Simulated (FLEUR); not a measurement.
# VCl2O monolayer: anisotropy and exchange couplings by force theorems

Wanted: anisotropy and exchange couplings for VCl2O monolayer, with the cost of each step.

Program: FLEUR MaX-R8.1. Level of theory: LDA (VWN) with U = 3.2 eV on V d; all-electron FLAPW film, Dirac cores, scalar-relativistic bands. Results are calculated unless marked as measured.

**1. Starting point**

The cell holds 4 atoms: 1 V, 2 Cl and 1 O. Its edges and angles: a = 3.642 Å, b = 3.518 Å, c = 18.329 Å, α = 90.0°, β = 90.0°, γ = 90.0°. It derives from VCl2O. one layer cut from the bulk crystal, unrelaxed. Vacuum lies along c.

**2. Self-consistent state**

The force theorems are single passes in this state's potential, so it has to be converged first. The U counters the self-interaction that shrinks the moments of a localised shell.

No symmetry is used, so that later steps may turn the spins freely; k and −k are joined. FLEUR takes the sheet as a true film: the images along c are dropped, heights are typed in bohr, and the vacuum on both sides is semi-infinite. inpgen writes inp.xml from crystal.txt; cutoffs, mixing, functional, smearing and local orbitals are then set in the file. The k list scf (kpts.xml, not shown) is a Γ-centred 6×6×1 mesh; where the ranks do not divide the number of points, some are split in two of half the weight.

Contents of inp.xml:

```
<?xml version="1.0" encoding="UTF-8" standalone="no"?>
<fleurInput fleurInputVersion="0.39">
   <comment>
      VCl2O
   </comment>
   <calculationSetup>
      <cutoffs Kmax="4.4" Gmax="13.2" GmaxXC="13.2" numbands="0"/>
      <scfLoop itmax="130" minDistance="0.0001" maxIterBroyd="15" imix="Anderson" alpha="0.03" precondParam="0.0" spinf="2.0" sdNocoIR="T"/>
      <coreElectrons ctail="F" frcor="F" kcrel="0" coretail_lmax="0"/>
      <xcFunctional name="vwn" relativisticCorrections="F"/>
      <magnetism jspins="2" l_noco="F" l_ss="F">
         <qss>0.0 0.0 0.0</qss>
         <mtNocoParams l_mperp="F" l_mtNocoPot="F" l_relaxSQA="F" mag_mixing_scheme="0" mix_RelaxWeightOffD="1.0" l_constrained="F" mix_constr="1.0"/>
         <sourceFreeMag l_sourceFree="F" l_scaleMag="F" mag_scale="1.0"/>
      </magnetism>
      <soc l_soc="F" theta="0.0" phi="0.0" spav="F"/>
      <expertModes spex="0" secvar="F"/>
      <geometryOptimization l_f="F" forcealpha="1.0" forcemix="BFGS" epsdisp="0.00001" epsforce="0.00001"/>
      <ldaU l_linMix="F" mixParam="0.05" spinf="1.0"/>
   </calculationSetup>
   <cell>
      <bzIntegration valenceElectrons="33.0" mode="hist" fermiSmearingEnergy="0.00293995">
         <kPointListSelection listName="scf"/>
         <xi:include xmlns:xi="http://www.w3.org/2001/XInclude" href="kpts.xml"> </xi:include>
      </bzIntegration>
      <xi:include xmlns:xi="http://www.w3.org/2001/XInclude" href="sym.xml"> </xi:include>
      <filmLattice scale="1.0" dVac="11.61" dTilda="14.11">
         <bravaisMatrixFilm>
            <row-1>    6.8826849019731355     0.0000000000000000</row-1>
            <row-2>    0.0000000000000000     6.6478448570168442</row-2>
         </bravaisMatrixFilm>
         <vacuumEnergyParameters vacuum="1" spinUp="-.25" spinDown="-.25"/>
         <vacuumEnergyParameters vacuum="2" spinUp="-.25" spinDown="-.25"/>
      </filmLattice>
   </cell>
   <atomSpecies>
      <species name="Vanadium (2.002" element="V" atomicNumber="23">
         <mtSphere radius="2.09" gridPoints="691" logIncrement="0.017"/>
         <atomicCutoffs lmax="8" lnonsphr="6"/>
         <electronConfig flipSpins="F">
            <coreConfig>(1s1/2) (2s1/2) (2p1/2) (2p3/2)</coreConfig>
            <valenceConfig>(3s1/2) (3p1/2) (3p3/2) (4s1/2) (3d3/2) (3d5/2)</valenceConfig>
            <stateOccupation state="(3d3/2)" spinUp="0.701" spinDown="0.499"/>
            <stateOccupation state="(3d5/2)" spinUp="1.8" spinDown="0.0"/>
         </electronConfig>
         <energyParameters s="4" p="4" d="3" f="4"/>
         <ldaU l="2" U="3.2" J="0.0" l_amf="F"/>
         <lo type="SCLO" l="0" n="3" eDeriv="0"/>
         <lo type="SCLO" l="1" n="3" eDeriv="0"/>
      </species>
      <species name="Chlorine (Cl)" element="Cl" atomicNumber="17">
         <mtSphere radius="2.26" gridPoints="747" logIncrement="0.016"/>
         <atomicCutoffs lmax="8" lnonsphr="6"/>
         <electronConfig flipSpins="F">
            <coreConfig>(1s1/2) (2s1/2) (2p1/2) (2p3/2)</coreConfig>
            <valenceConfig>(3s1/2) (3p1/2) (3p3/2)</valenceConfig>
            <stateOccupation state="(3p1/2)" spinUp="0.833333" spinDown="0.833333"/>
            <stateOccupation state="(3p3/2)" spinUp="1.666667" spinDown="1.666667"/>
         </electronConfig>
         <energyParameters s="3" p="3" d="3" f="4"/>
      </species>
      <species name="Oxygen (O)" element="O" atomicNumber="8">
         <mtSphere radius="1.18" gridPoints="391" logIncrement="0.026"/>
         <atomicCutoffs lmax="6" lnonsphr="4"/>
         <electronConfig flipSpins="F">
            <coreConfig>(1s1/2)</coreConfig>
            <valenceConfig>(2s1/2) (2p1/2) (2p3/2)</valenceConfig>
            <stateOccupation state="(2p1/2)" spinUp="0.666667" spinDown="0.666667"/>
            <stateOccupation state="(2p3/2)" spinUp="1.333333" spinDown="1.333333"/>
         </electronConfig>
         <energyParameters s="2" p="2" d="3" f="4"/>
      </species>
   </atomSpecies>
   <atomGroups>
      <atomGroup species="Vanadium (2.002">
         <filmPos label="                   1">1.000/2.000 .0000000000 .0000000000</filmPos>
         <force calculate="T" relaxXYZ="TTT"/>
         <nocoParams  alpha="0.0" beta="0.0"/>
      </atomGroup>
      <atomGroup species="Chlorine (Cl)">
         <filmPos label="                   2">1.000/2.000 1.000/2.000 -3.1458157097</filmPos>
         <force calculate="T" relaxXYZ="TTT"/>
         <nocoParams  alpha="0.0" beta="0.0"/>
      </atomGroup>
      <atomGroup species="Chlorine (Cl)">
         <filmPos label="                   3">1.000/2.000 1.000/2.000 3.1458157097</filmPos>
         <force calculate="T" relaxXYZ="TTT"/>
         <nocoParams  alpha="0.0" beta="0.0"/>
      </atomGroup>
      <atomGroup species="Oxygen (O)">
         <filmPos label="                   4">.0000000000 .0000000000 .0000000000</filmPos>
         <force calculate="T" relaxXYZ="TTT"/>
         <nocoParams  alpha="0.0" beta="0.0"/>
      </atomGroup>
   </atomGroups>
   <output dos="F" band="F" slice="F">
      <bandDOS minEnergy="-.5*Htr" maxEnergy="0.5*Htr" sigma="0.015" storeEVData="T"/>
      <plotting iplot="0" polar="F">
         <plot TwoD="T" vec1="  1.0  0.0  0.0" vec2="  0.0  1.0  0.0" vec3="  0.0  0.0  1.0" zero="  0.0  0.0 -0.5" file="plot"/>
      </plotting>
      <moessbauerParams electricFieldGradient="F" isomerShift="F" coreHyperfine="F" valenceHyperfine="F"/>
   </output>
</fleurInput>
```

Contents of crystal.txt:

```
VCl2O
&input film=T cartesian=F /
3.64216000000  0.00000000000  0.00000000000
0.00000000000  3.51788800000  0.00000000000
0.00000000000  0.00000000000  1.00000000000
1.8897261246
1.0 1.0 1.0

4
23 0.50000000000  0.00000000000  0.00000000000 : 2.002
17 0.50000000000  0.50000000000  -3.14581570974
17 0.50000000000  0.50000000000  3.14581570974
8 0.00000000000  0.00000000000  0.00000000000

&kpt div1=6 div2=6 div3=1 gamma=T /
```

Command:

```console
> OMP_NUM_THREADS=1 inpgen -f crystal.txt -nosym -noco > inpgen.log  # inp.xml is then edited as shown
> OMP_NUM_THREADS=1 mpirun -n 4 fleur_MPI > fleur.log
```

What it wrote:

```text
Welcome to FLEUR        (www.flapw.de)
      MaX-Release 8.1          (www.max-centre.eu)

 ========== k-point set info ==========
 Selected k-point list: scf
 k-point list type: mesh
 0 x 0 x 0
 Number of k points: 20

 ------------Calculation Setup---------------------------
 Number of MPI-tasks      :            4
 Number of PE/node        :            4
 Number of OMP-threads    :            1
 k-points in parallel     :            4
 pe's per k-point         :            1
 No of k-point loops      :            5
 Eigenvalue solver        :       lapack
 Number of basis functions:          972
 Approximate size of matrices (H+S) per k-point:         0.028 GB
 --------------------------------------------------------
 no density matrix found ... skipping LDA+U
 Complex matrix made real
 Complex matrix made real
 Reset of history
 Iteration:     1   Distance:      17.33873868 me/bohr^3
 Iteration:     2   Distance:      17.33954212 me/bohr^3
 Iteration:     3   Distance:      15.50575303 me/bohr^3
 Iteration:     4   Distance:       8.58306922 me/bohr^3
 Iteration:     5   Distance:       9.70670155 me/bohr^3
 Iteration:     6   Distance:       9.56398226 me/bohr^3
 Iteration:     7   Distance:       5.78349698 me/bohr^3
 Iteration:     8   Distance:       7.32484359 me/bohr^3
 Iteration:     9   Distance:       4.34063179 me/bohr^3
 Iteration:    10   Distance:       3.68892092 me/bohr^3
[... 15 iterations left out ...]
 Iteration:    26   Distance:       0.00609032 me/bohr^3
 Iteration:    27   Distance:       0.00486196 me/bohr^3
 Iteration:    28   Distance:       0.00168458 me/bohr^3
 Iteration:    29   Distance:       0.00031555 me/bohr^3
 Iteration:    30   Distance:       0.00030501 me/bohr^3
 Iteration:    31   Distance:       0.00029853 me/bohr^3
 Iteration:    32   Distance:       0.00021460 me/bohr^3
 Iteration:    33   Distance:       0.00012321 me/bohr^3
 Iteration:    34   Distance:       0.00011490 me/bohr^3
 Iteration:    35   Distance:       0.00004555 me/bohr^3

 ********************************************************************
 Run finished successfully
 Stop message:
   all done
 ********************************************************************

--- out.xml (last complete iteration) ---
<iteration numberForCurrentRun="   35" overallNumber="   35">
         [... left out ...]
         <bandgap value="0.9032585698" units="eV"/>
         <sumValenceSingleParticleEnergies value="-27.1935513474" units="Htr"/>
         <FermiEnergy value="-0.2641541075" units="Htr"/>
         <valenceDensity>
            <mtCharges spin="1">
               <mtCharge atomType="1" total="5.8899606" s="1.0748596" p="3.0615026" d="1.7211346" f="0.0254643"/>
               <mtCharge atomType="2" total="2.8838361" s="0.8717167" p="1.9897901" d="0.0178399" f="0.0032658"/>
               <mtCharge atomType="3" total="2.8838361" s="0.8717167" p="1.9897901" d="0.0178399" f="0.0032658"/>
               <mtCharge atomType="4" total="1.7362047" s="0.5676683" p="1.1672105" d="0.0010844" f="0.0002202"/>
            </mtCharges>
            <mtCharges spin="2">
               <mtCharge atomType="1" total="4.8580358" s="1.0685976" p="3.0556787" d="0.7005883" f="0.0256919"/>
               <mtCharge atomType="2" total="2.9053338" s="0.8720089" p="2.0179808" d="0.0127897" f="0.0018738"/>
               <mtCharge atomType="3" total="2.9053338" s="0.8720089" p="2.0179809" d="0.0127897" f="0.0018738"/>
               <mtCharge atomType="4" total="1.8148055" s="0.5706650" p="1.2430305" d="0.0009038" f="0.0001889"/>
            </mtCharges>
            <spinDependentCharge spin="1" total="17.0000003" interstitial="3.5365043" mtSpheres="13.3938375" vacuum1="0.0348293" vacuum2="0.0348293"/>
            <spinDependentCharge spin="2" total="16.0000003" interstitial="3.4480393" mtSpheres="12.4835088" vacuum1="0.0342260" vacuum2="0.0342260"/>
            <totalCharge value="33.0000005354"/>
         </valenceDensity>
         [... left out ...]
         <allElectronCharges>
            <spinDependentCharge spin="1" total="33.0000003" interstitial="3.5365236" mtSpheres="29.3938182" vacuum1="0.0348293" vacuum2="0.0348293"/>
            <spinDependentCharge spin="2" total="32.0000003" interstitial="3.4480587" mtSpheres="28.4834895" vacuum1="0.0342260" vacuum2="0.0342260"/>
            <totalCharge value="65.0000005372"/>
         </allElectronCharges>
         <magneticMomentsInMTSpheres units="muBohr">
            <globalMagMoment atomType="1" vec="0.00000   0.00000   1.03192"/>
            <localMagMoment atomType="1" vec="0.00000   0.00000   1.03192"/>
            <globalMagMoment atomType="2" vec="0.00000   0.00000  -0.02150"/>
            <localMagMoment atomType="2" vec="0.00000   0.00000  -0.02150"/>
            <globalMagMoment atomType="3" vec="0.00000   0.00000  -0.02150"/>
            <localMagMoment atomType="3" vec="0.00000   0.00000  -0.02150"/>
            <globalMagMoment atomType="4" vec="0.00000   0.00000  -0.07860"/>
            <localMagMoment atomType="4" vec="0.00000   0.00000  -0.07860"/>
         </magneticMomentsInMTSpheres>
         <moessbauerParams unitsHFF="kG" unitsIS="e/bohr^3" unitsEFG="Htr/bohr^2">
         </moessbauerParams>
         <totalEnergy value="    -1942.6614217377" units="Htr">
            <sumOfEigenvalues value="    -1138.0877319492">
               <coreElectrons value="-1110.8941806018"/>
               <valenceElectrons value="-27.1935513474"/>
            </sumOfEigenvalues>
            <densityCoulombPotentialIntegral value="-2954.4764172131"/>
            <densityEffectivePotentialIntegral value="-3093.4355203548"/>
            <chargeDenXCDenIntegral value="-105.0986018215"/>
            <FockExchangeEnergyValence value="0.0000000000"/>
            <FockExchangeEnergyCore value="0.0000000000"/>
            <atomTypeDependentContributions atomType="1">
               <electronNucleiInteractionDifferentMTs value="1120.1557059007"/>
               <MadelungTerm value="-7.7495982490"/>
            </atomTypeDependentContributions>
            <atomTypeDependentContributions atomType="2">
               <electronNucleiInteractionDifferentMTs value="546.4027246039"/>
               <MadelungTerm value="-3.1770605372"/>
            </atomTypeDependentContributions>
            <atomTypeDependentContributions atomType="3">
               <electronNucleiInteractionDifferentMTs value="546.4027245997"/>
               <MadelungTerm value="-3.1770605349"/>
            </atomTypeDependentContributions>
            <atomTypeDependentContributions atomType="4">
               <electronNucleiInteractionDifferentMTs value="82.8808356909"/>
               <MadelungTerm value="-5.7879162410"/>
            </atomTypeDependentContributions>
            <dftUCorrection value="-0.0612266421"/>
            <tkbTimesEntropy value="0.0000128594"/>
            <freeEnergy value="-1942.6614345970"/>
            <extrapolationTo0K value="-1942.6614281674"/>
         </totalEnergy>
         <ldaUDensityMatrix>
            <densityMatrixFor spin="1" atomType="1" uIndex="1" l="2" U="3.20000000" J="0.00000000">
               (+0.30401,+0.00000) (+0.00000,+0.00000) (+0.17066,+0.00000) (+0.00000,+0.00000) (+0.11664,+0.00000)
               (+0.00000,+0.00000) (+0.19906,+0.00000) (+0.00000,+0.00000) (+0.01516,+0.00000) (+0.00000,+0.00000)
               (+0.17066,+0.00000) (+0.00000,+0.00000) (+0.71500,+0.00000) (+0.00000,+0.00000) (+0.17065,+0.00000)
               (+0.00000,+0.00000) (+0.01516,+0.00000) (+0.00000,+0.00000) (+0.19906,+0.00000) (+0.00000,+0.00000)
               (+0.11664,+0.00000) (+0.00000,+0.00000) (+0.17065,+0.00000) (+0.00000,+0.00000) (+0.30401,+0.00000)
            </densityMatrixFor>
            <densityMatrixFor spin="2" atomType="1" uIndex="1" l="2" U="3.20000000" J="0.00000000">
               (+0.16156,+0.00000) (+0.00000,+0.00000) (-0.06341,+0.00000) (+0.00000,+0.00000) (+0.03178,+0.00000)
               (+0.00000,+0.00000) (+0.14870,+0.00000) (+0.00000,+0.00000) (+0.02087,+0.00000) (+0.00000,+0.00000)
               (-0.06341,+0.00000) (+0.00000,+0.00000) (+0.08008,+0.00000) (+0.00000,+0.00000) (-0.06341,+0.00000)
               (+0.00000,+0.00000) (+0.02087,+0.00000) (+0.00000,+0.00000) (+0.14870,+0.00000) (+0.00000,+0.00000)
               (+0.03178,+0.00000) (+0.00000,+0.00000) (-0.06341,+0.00000) (+0.00000,+0.00000) (+0.16156,+0.00000)
            </densityMatrixFor>
         </ldaUDensityMatrix>
         <ldaUDensityMatrixConvergence>
            <distance spin="1" distance="0.000002"/>
            <distance spin="2" distance="0.000001"/>
         </ldaUDensityMatrixConvergence>
         <densityConvergence units="me/bohr^3">
            <chargeDensity spin="1" distance="0.0000273122"/>
            <chargeDensity spin="2" distance="0.0000235899"/>
            <overallChargeDensity distance="0.0000455471"/>
            <spinDensity distance="0.0000230292"/>
         </densityConvergence>
      </iteration>
```

It took 5.8 min on 4 MPI ranks of Arm Neoverse V1, shared host; peak memory 1.4 GiB; 23 min of CPU time.

Spin moment in the muffin-tin sphere by atom:

```
atom  spin moment in the muffin-tin sphere (μB)
  V1                                       1.03
 Cl2                                      -0.02
 Cl3                                      -0.02
  O4                                      -0.08
```

This step gave:

- free energy: -52862.5106 eV
- program's band gap on this mesh (in a metal only a level spacing): 0.9033 eV
- magnetization: 1 μB
- final state: ferromagnetic, with opposed induced moments

After 35 cycles the largest moment stands at 1.03 μB.

**3. Anisotropy by the force theorem**

Anisotropy is a small difference, so it is taken from sums over occupied states at a frozen potential, where most errors cancel.

One pass with spin–orbit coupling for each direction, from the saved density. Inversion lets half of the mesh serve, which the program's warning doesn't know. The k list mae (kpts.xml, not shown) is a Γ-centred 10×10×1 mesh.

inp.xml, as its differences from that of step 2:

```diff
@@ -6,4 +6,4 @@
    <calculationSetup>
-      <cutoffs Kmax="4.4" Gmax="13.2" GmaxXC="13.2" numbands="0"/>
-      <scfLoop itmax="130" minDistance="0.0001" maxIterBroyd="15" imix="Anderson" alpha="0.03" precondParam="0.0" spinf="2.0" sdNocoIR="T"/>
+      <cutoffs Kmax="4.4" Gmax="13.2" GmaxXC="13.2" numbands="129"/>
+      <scfLoop itmax="1" minDistance="0.0001" maxIterBroyd="15" imix="Anderson" alpha="0.03" precondParam="0.0" spinf="2.0" sdNocoIR="T"/>
       <coreElectrons ctail="F" frcor="F" kcrel="0" coretail_lmax="0"/>
@@ -15,3 +15,3 @@
       </magnetism>
-      <soc l_soc="F" theta="0.0" phi="0.0" spav="F"/>
+      <soc l_soc="T" theta="0.0" phi="0.0" spav="F"/>
       <expertModes spex="0" secvar="F"/>
@@ -22,3 +22,3 @@
       <bzIntegration valenceElectrons="33.0" mode="hist" fermiSmearingEnergy="0.00293995">
-         <kPointListSelection listName="scf"/>
+         <kPointListSelection listName="mae"/>
          <xi:include xmlns:xi="http://www.w3.org/2001/XInclude" href="kpts.xml"> </xi:include>
@@ -102,2 +102,5 @@
    </output>
+   <forceTheorem>
+      <MAE theta="0.0 1.5707963 1.5707963 0.7853982" phi="0.0 0.0 1.5707963 0.0"/>
+   </forceTheorem>
 </fleurInput>
```

Command:

```console
> OMP_NUM_THREADS=1 mpirun -n 4 fleur_MPI -warn_only > fleur.log
```

What it wrote:

```text
[banner, memory and clock lines left out]
Welcome to FLEUR        (www.flapw.de)
      MaX-Release 8.1          (www.max-centre.eu)
************FLEUR-Warning*****************
Error message: k-point set is not compatible to missing time-reversal symmetry in calculation.
Error occurred in subroutine: gen_bz
Error from PE:0/4
Other PEs with error messages:
     1-k-point set is not compatible to missing time-reversal symmetry in calculation.
     2-k-point set is not compatible to missing time-reversal symmetry in calculation.
     3-k-point set is not compatible to missing time-reversal symmetry in calculation.
*****************************************

 ========== k-point set info ==========
 Selected k-point list: mae
 k-point list type: mesh
 0 x 0 x 0
 Number of k points: 52

************FLEUR-Warning*****************
Error message: k-point set is not compatible to missing time-reversal symmetry in calculation.
Error occurred in subroutine: gen_bz
Error from PE:1/4
Other PEs with error messages:
     2-k-point set is not compatible to missing time-reversal symmetry in calculation.
     3-k-point set is not compatible to missing time-reversal symmetry in calculation.
*****************************************
 [... set-up left out ...]
 ********************************************************************
 Run finished successfully
 Stop message:
   Forcetheorem MAE
 ********************************************************************

--- out.xml (force theorem) ---
<Forcetheorem_MAE Angles="4" units="Htr">
            <Angle theta="0.0000000" phi="0.0000000" ev-sum="-27.194214161"/>
            <Angle theta="1.5707963" phi="0.0000000" ev-sum="-27.194213220"/>
            <Angle theta="1.5707963" phi="1.5707963" ev-sum="-27.194214185"/>
            <Angle theta="0.7853982" phi="0.0000000" ev-sum="-27.194213693"/>
         </Forcetheorem_MAE>
```

It took 2 min on 4 MPI ranks; peak memory 1.1 GiB.

Anisotropy energies, by row:

```
                      axis       x  y       z  band energy less the first axis' (meV a cell)
                         z       0  0       1                                              0
                         x       1  0       0                                        0.02561
                         y       0  1       0                                       -6.53e-4
45 degrees from z toward x  0.7071  0  0.7071                                        0.01273
```

Shape anisotropy is not in these numbers.

(Continued in part 2 of 2.)

[Logs and program files are shortened in this print: banners, set-up blocks, solver, clock and traceback lines can be left out without a mark of their own.]

[Logs are printed without paths, hosts, clocks, repeated set-up lines and the standing remarks that a program may print on its own settings, such as how far it seeks lower states.]

[Hosts, paths, dates, database ids (printed as entryN), source tags and the programs' standing remarks are cut or masked in the printed files.]

[Where a cell is said to come from a database of computed structures, the database is the Materials Project.]
